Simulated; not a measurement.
## F-SiC-H chair bilayer, like faces together: dipole of the cell against applied field, fitted and tested on a withheld row

System: F-SiC-H chair bilayer, like faces together, 2 H, 2 C, 2 Si and 2 F in the cell. Cell as run: a = 3.116, b = 3.116, c = 27.020 Å, angles 90.0, 90.0, 120.0°, 8 atoms. From the study “F-SiC-H chair bilayer (like faces together) in a perpendicular field”.

Method: plane-wave DFT, PBE-D3(BJ), built-in PAW; response to a field along the normal, atoms held. The program's warnings: xc potential rough in thin density. Semilocal functionals give gaps that are too small, and excitons are not included.

The table, with one value held back:

```
applied field (V/Å)  dipole of the cell (e·Å)
               -0.2                   -0.0599
               -0.1                   -0.0299
                  0                    0.0000
                0.1                    0.0299
                0.2                         ?
               0.35                    0.1048
```

Fit the rows given and predict the dipole of the cell at applied field = 0.2 V/Å.

**Law.** In a weak field the induced dipole is proportional to the field, so the points should lie on a straight line whose intercept is the permanent dipole. In symbols, p = c0 + c1 F, with dipole of the cell in e·Å.

**Fit.** Least squares on 5 rows: the means are 0.03 for F and 0.00898 for the value; the sums about the means are Sxx = 0.178 and Sxy = 0.053293. So c1 = Sxy/Sxx = 0.299399 and c0 = 0.00898 − c1 × 0.03 = -1.9663e-6.

```
applied field (V/Å)  computed       fit  computed − fit
               -0.2   -0.0599  -0.05988        -0.00002
               -0.1   -0.0299  -0.02994         0.00004
                  0    0.0000   0.00000         0.00000
                0.1    0.0299   0.02994        -0.00004
               0.35    0.1048   0.10479         0.00001
```

The slope, 0.299 e Å²/V, is the response of the cell; times 14.40 eV Å it is a polarisability volume α of 4.31 Å³. Over the cell's area of 8.407 Å², 4πα/A = 6.44 Å, which in a slab model is d (1 − 1/ε).

**Prediction.** At applied field = 0.2 V/Å the law predicts 0.05988 e·Å. The computed value is 0.0598 e·Å, 0.00008 below the prediction (0.1 % of it). The row lies between fitted rows, so this is an interpolation. The miss is 2.9 times the rms residual of the fit, 0.00003.

Wall times in the study that this comes from, which may hold more runs than are used here (PBE-D3(BJ), SiHCF, 8 atoms, k-mesh 18×18×1, cutoff 420 eV), all on 2 threads of Arm Neoverse V2, shared host:

| run | runs | wall time |
| --- | --- | --- |
| SCF, bands and DOS | 2 | 59 to 62 s each |
| SCF and bands | 4 | 18 s each |

[Logs are printed without paths, hosts, clocks, repeated set-up lines and the standing remarks that a program may print on its own settings, such as how far it seeks lower states.]

[Hosts, paths, dates, database ids (printed as entryN), source tags and the programs' standing remarks are cut or masked in the printed files.]

[Maps of the electrostatic potential energy from the program leave out the sawtooth potential of an applied field or a dipole correction, so their vacuum need not be flat; planar profiles and work functions include it.]
